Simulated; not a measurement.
# Band edges and screening of II-VI honeycomb layers

How do lattice constant, gap, band edges against the vacuum and out-of-plane screening change with the elements?

How it was computed: unnamed code, plane waves with PAW datasets (the program's set soft_2), PBE with D3(BJ) or D4 dispersion as listed, spin-polarised where a moment is listed. Cell and atoms are relaxed, then single points with 18 Å of vacuum and a dipole correction give the bands along the symmetry path and the vacuum levels; the slope of the dipole p over the fields up to 0.1 V/Å along the normal (atoms held, so electronic screening alone; stronger fields, where run, are left out of the fit) is quoted as p/(ε₀AE), the thickness of a perfect conductor with the same dipole.

The runs side by side:

```tsv
layer	upper / lower face	dispersion	moment (μB a cell)	a (Å)	gap (eV)	ionisation energy (eV)	affinity (eV)	work function (eV)	vacuum step (eV)	outer atoms apart (Å)	equivalent conductor (Å)
honeycomb MgO	flat	D3	-	3.29	3.39	5.54	2.15	-	0.00	0.00	2.40
honeycomb BeS	flat	D3	-	3.44	4.48	6.42	1.95	-	0.00	0.00	2.51
honeycomb CdO	flat	D3	-	3.66	0.81	5.02	4.22	-	0.00	0.00	2.38
honeycomb ZnS	flat	D3	-	3.87	2.60	6.02	3.43	-	0.00	0.00	2.57
honeycomb CdS	flat	D3	-	4.23	1.66	5.75	4.08	-	0.00	0.00	2.64
```

What this shows: The rows are sorted by lattice constant, from 3.29 Å (honeycomb MgO) to 4.23 Å (honeycomb CdS). All of the 5 layers have a gap over 0.05 eV, from 0.81 eV (honeycomb CdO) to 4.48 eV (honeycomb BeS). The equivalent conductor thickness less the distance between the outer atoms runs from +2.4 to +2.6 Å. Ionisation energies run from 5.02 eV (honeycomb CdO) to 6.42 eV (honeycomb BeS).

What the numbers leave out: PBE gaps usually lie under quasiparticle gaps, and spin-orbit coupling and excitons are left out. The layers are built from prototypes, and no phonons were run to test their stability; OH-capped layers and open-shell layers run without spin are not listed. The table is a selection: not every member that was run is listed.

Wall times in the study that this comes from, which may hold more runs than are used here (PBE-D3(BJ), 2 atoms, cutoff 420 eV), on shared hosts:

| run | formula | k-mesh | hardware | runs | wall time |
| --- | --- | --- | --- | --- | --- |
| cell relaxation | MgO; CdS | 12×12×1 | 2 threads of AMD EPYC 9R45 (Zen 5) | 2 | 4.4 to 8.2 s each |
| SCF, bands and DOS | MgO; CdS | 12×12×1 to 18×18×1 | 2 threads of AMD EPYC 9R45 (Zen 5) | 2 | 2 to 2.7 s each |
| SCF and bands | MgO; CdS | 12×12×1 to 18×18×1 | 2 threads of AMD EPYC 9R45 (Zen 5) | 4 | 2.2 to 2.8 s each |
| cell relaxation | BeS | 12×12×1 | 2 threads of Intel Xeon at 2.70GHz | 1 | 13 s |
| SCF, bands and DOS | BeS | 18×18×1 | 2 threads of Intel Xeon at 2.70GHz | 1 | 6.5 s |
| SCF and bands | BeS | 18×18×1 | 2 threads of Intel Xeon at 2.70GHz | 2 | 5.1 to 6.4 s each |
| cell relaxation | CdO | 12×12×1 | 2 threads of Arm Neoverse V1 | 1 | 19 s |
| SCF, bands and DOS | CdO | 18×18×1 | 2 threads of Arm Neoverse V1 | 1 | 10 s |
| SCF and bands | CdO | 18×18×1 | 2 threads of Arm Neoverse V1 | 2 | 11 s each |
| cell relaxation | ZnS | 12×12×1 | 2 threads of Intel Xeon Platinum 8559C (Emerald Rapids) | 1 | 12 s |
| SCF, bands and DOS | ZnS | 12×12×1 | 2 threads of Intel Xeon Platinum 8559C (Emerald Rapids) | 1 | 3.6 s |
| SCF and bands | ZnS | 12×12×1 | 2 threads of Intel Xeon Platinum 8559C (Emerald Rapids) | 2 | 3.5 to 3.8 s each |

[Logs are printed without paths, hosts, clocks, repeated set-up lines and the standing remarks that a program may print on its own settings, such as how far it seeks lower states.]
